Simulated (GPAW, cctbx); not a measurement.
## How far are the atoms of Tl3Si from free atoms?

Question: by how much does bonding change the X-ray structure factors of Tl3Si, how firmly does DFT give the change, and what does a routine refinement make of it?

The start was made by putting kin elements into a known structure type; the compound need not exist, or be stable, in this form. All numbers below are calculated.

## 1. Find the equilibrium geometry

The density hangs on the geometry, so cell and atoms are relaxed first, with the symmetry held. The cutoff is set higher than for the density because stress converges slowly with plane waves.

Settings: GPAW 26.7.0, PBE, 570 eV, 4×4×4 k-points, Fermi–Dirac width 0.1 eV, BFGS to 0.03 eV/Å.

```text
cell
1.0
     4.760000000    0.000000000    0.000000000
     0.000000000    4.760000000    0.000000000
     0.000000000    0.000000000    4.760000000
Tl Si
3 1
Direct
0.500000000 0.500000000 0.000000000
0.500000000 0.000000000 0.500000000
0.000000000 0.500000000 0.500000000
0.000000000 0.000000000 0.000000000
```

```console
$ OMP_NUM_THREADS=1 mpirun -n 4 gpaw python run.py > gpaw.log
```

```text
BFGS:    0      -11.373452        0.028421
cell  4.7600 4.7600 4.7600  90.00 90.00 90.00
volume 107.850 A^3, largest force 0.000 eV/A, largest stress 0.17 GPa
```

The starting cell already met the threshold. After 0 steps the volume has changed by 0.0 % and the energy by 0.000 eV; the largest stress left is 0.17 GPa. It took 9.1 s on 4 cores of Intel(R) Xeon(R) Platinum 8488C (Sapphire Rapids) (shared host), peak memory 0.72 GiB.

Relaxed structure: Pm-3m (no. 221), a = 4.7600 Å, b = 4.7600 Å, c = 4.7600 Å, α = 90.00°, β = 90.00°, γ = 90.00°.

| atom | mult. | x | y | z |
| --- | --- | --- | --- | --- |
| Tl1 | 3 | 1/2 | 1/2 | 0 |
| Si1 | 1 | 0 | 0 | 0 |

## 2. The all-electron density

X-rays see the whole electron density, so the PAW density is rebuilt with its core regions. Subtracting spherical free atoms from the same code cancels the cores and leaves the deformation density Δρ, the part due to bonding.

Settings: PBE, 450 eV, 5×5×5 k-points, Fermi–Dirac width 0.1 eV; primitive cell of 4 atoms.

```console
$ OMP_NUM_THREADS=1 mpirun -n 4 gpaw python run.py > gpaw.log
```

```text
|iter:   1|       0s |  -11.594641 | -0.42 |       |
|iter:   2|       0s |  -11.529823 | -2.47 | -1.50 |
|iter:   3|       1s |  -11.337650 | -1.97 | -1.55 |
...
|iter:   7|       2s |  -11.335308c| -6.13 | -3.86 |
|iter:   8|       3s |  -11.335307c| -6.87 | -4.28c|
|iter:   9|       3s |  -11.335307c| -7.97c| -5.02c|
```

```text
grid (48, 48, 48)  electrons 257.000  moved by bonding 0.375 e
deformation density beyond 0.5 A of the nuclei: max 0.014, min -0.029 e/A^3
atom        x       y       z   Voronoi charge  moment
Tl1    0.5000  0.5000  0.0000      0.040       0.00
Tl2    0.5000  0.0000  0.5000      0.040       0.00
Tl3    0.0000  0.5000  0.5000      0.040       0.00
Si4    0.0000  0.0000  0.0000     -0.121       0.00
mean inner potential of superposed free atoms 19.286 V
total magnetic moment 0.000 muB
```

Deformation density in a plane through the shortest contact of the Tl atom at the origin, in 0.01 e/Å³ (clipped at ±99); x from -1.6 to 5.0 Å, y from 2.4 down to -2.4 Å:

```text
  0   0  -1  -2  -2  -1   0   0   0   0  -1  -2  -2  -1   0   0
  0   0   0   0   0   0   0   0   0   0   0   0   0   0   0   0
  0   0   0   1   1   0   0   0   0   0   0   1   1   0   0   0
  0   0   0   0   0   0   0   0   0   0   0   0   0   0   0   0
  0   0  -2  -2  -2  -3  -1   0   0  -1  -3  -2  -2  -2   0   0
  0   0  -2  -1   .  -1  -1   0   0  -1  -1   .  -1  -2   0   0
  1   0  -1   .   .  -1  -2   1   1  -2  -1   .   .  -1   0   1
  0   0  -2  -1   .  -1  -1   0   0  -1  -1   .  -1  -2   0   0
  0   0  -2  -2  -2  -2   0   0   0   0  -2  -2  -2  -2   0   0
  0   0   0   0   0   0   0   0   0   0   0   0   0   0   0   0
  0   0   0   1   1   0   0   0   0   0   0   1   1   0   0   0
  0   0   0   0   0   0   0   0   0   0   0   0   0   0   0   0
  0   0  -1  -2  -2  -1   0   0   0   0  -1  -2  -2  -1   0   0
```

Atoms in or within 0.15 Å of the plane: Tl (0.0, 0.0), Tl (3.4, 0.0) Å. Dots mark points within about 0.45 Å of a nucleus; large values next to them are atomic features.

Si gains most (-0.12 e) and Tl loses most (+0.04 e), as electronegativity suggests. Such charges fall far short of formal ones, since overlapping free atoms already put density on their neighbours. Along the shortest contact from the Tl atom at the map's origin, Tl–Tl at 3.37 Å, Δρ is +0.01 e/Å³ at the midpoint: little piles up between the atoms, as is usual in a metallic crystal, which this run finds. At the midpoints of other shortest contacts it is +0.01 (Tl–Si, 3.37 Å) e/Å³. Point values carry grid noise of about 0.01 e/Å³. The run needed 9 iterations, 9 s.

## 3. Structure factors

The Fourier components of Δρ, added to those of the free atoms, give the static X-ray structure factors; the Mott–Bethe relation turns them into the Fourier components V of the potential that fast electrons feel.

```text
static structure factors of the conventional cell: F in electrons, V (Mott-Bethe) in volts
   h  k  l      d  |F| table  |F| free   |F| DFT   change   |V| free  |V| DFT  change %
   0  1  0  4.7600    64.417    64.358    64.259   -0.099     2.544    2.639      3.7
   0  1  1  3.3658    62.222    62.172    62.132   -0.040     2.325    2.344      0.8
   1  1  1  2.7482   220.965   220.918   220.750   -0.167    11.582   11.635      0.5
   0  2  0  2.3800   213.527   213.453   213.220   -0.233    10.483   10.539      0.5
   0  2  1  2.1287    56.928    56.887    56.918    0.030     1.948    1.942     -0.3
   1  2  1  1.9433    55.474    55.438    55.463    0.026     1.856    1.851     -0.2
   0  2  2  1.6829   191.809   191.698   191.721    0.023     7.860    7.857     -0.0
   1  2  2  1.5867    51.792    51.768    51.782    0.014     1.630    1.628     -0.1
   0  3  0  1.5867    51.792    51.768    51.788    0.020     1.630    1.628     -0.1
   0  3  1  1.5052    50.749    50.728    50.747    0.019     1.567    1.565     -0.1
   1  3  1  1.4352   180.197   180.078   180.137    0.059     6.734    6.729     -0.1
   2  2  2  1.3741   176.871   176.750   176.843    0.093     6.440    6.432     -0.1
   0  3  2  1.3202    48.038    48.023    48.033    0.010     1.406    1.405     -0.1
   1  3  2  1.2722    47.250    47.237    47.247    0.011     1.359    1.359     -0.1
```

The largest X-ray change is -0.23 e on 020, 0.1 % of |F|. For electrons V goes as (Z − F)/g², so a change of F counts against Z − F, which is small at low angle and wherever the atoms' terms cancel: |V| of 010 moves by +3.7 % (2.54 to 2.64 V) against -0.2 % in |F|. The last three rows still change by up to 0.09 e; the table stops while the angles are still low. The tabulated Hartree–Fock atoms differ from the free DFT atoms by up to 0.12 e, so the choice of reference atom matters too.

## 4. Which functional?

The same geometry is run with other functionals, to see whether the bonding signal is larger than the spread between approximations. Free atoms are LDA for LDA and PBE otherwise; meta-GGAs and hybrids keep PBE cores. Any other changed setting is in the row's label.

```csv
run,ΔF 020 (e),ΔF 111 (e),ΔF 010 (e),q(Si) (e),moved (e),time
PBE,-0.233,-0.167,-0.099,-0.121,0.375,9 s
LDA,-0.240,-0.172,-0.080,-0.090,0.366,7.4 s
r2SCAN,-0.207,-0.112,-0.106,-0.147,0.391,48 s
```

At the base's settings ΔF(020) spans -0.240 to -0.207 e, a spread of 14 % of the PBE value; over the three listed reflections the spread is at most 36 %, so the sign holds and the size hangs on the functional. Times are from shared hosts.

## 5. What a spherical-atom refinement makes of it

Routine crystallography fits spherical atoms. To see the bias, intensities are simulated from tabulated atoms plus the DFT change ΔF, so that bonding alone can misfit (7074 reflections of the full sphere, merged to the counts below, to 0.4 Å, 0.5 % proportional noise plus counting noise, assumed isotropic U as listed, Δρ smeared by the mean U) and refined with cctbx over different ranges.

```csv
range,data,R1,GooF,U Tl1 (true 0.0042),U Si1 (true 0.0079),largest shift (Å),"Δρ max, min (e/Å³)"
all data,222,0.0016,0.94,0.0042,0.0079,0.0000,"0.32, -0.39"
"low resolution, d > 0.84",34,0.0010,0.76,0.0042,0.0083,0.0000,"0.07, -0.09"
"high order, d < 0.75",177,0.0020,0.96,0.0042,0.0079,0.0000,"0.47, -0.31"
"occupancies free, d > 0.7",54,0.0010,0.77,0.0042,0.0085,0.0000,"0.07, -0.13"
```

With all data GooF is 0.94, so at this noise the bonding hardly shows; the top residual peak lies 2.38 Å from Tl and 2.38 Å from Tl. No U is off by more than 3 s.u. at low resolution. Symmetry fixes every coordinate, so the shifts are zero by construction. With Tl1 held at 1 and the scale free, the other occupancies refine to Si1 1.004(0.004), within three s.u. of full.

## 6. Answer

Bonding moves 0.38 e in the primitive cell of Tl3Si and changes the structure factors of the conventional cell in the table above by at most 0.23 e (020, 0.1 %), and among reflections above 2 % of the strongest by up to 0.2 % (010). The shortest bond, Tl–Tl, has Δρ = +0.01 e/Å³ at its midpoint, with no localised bond charge. At the base's settings ΔF(020) spans -0.240 to -0.207 e, a spread of 14 % of the PBE value; over the three listed reflections the spread is at most 36 %, so the sign holds and the size hangs on the functional. With all data GooF is 0.94, so at this noise the bonding hardly shows. Limits: static density, frozen cores, no spin–orbit coupling.

[Outputs are excerpts: Python notices, other lines and further rows are left out; steps that failed or that the build refused (PBEsol, TPSS) are not shown.]

[Logs are printed without paths, hosts, clocks, repeated set-up lines and the standing remarks that a program may print on its own settings, such as how far it seeks lower states.]
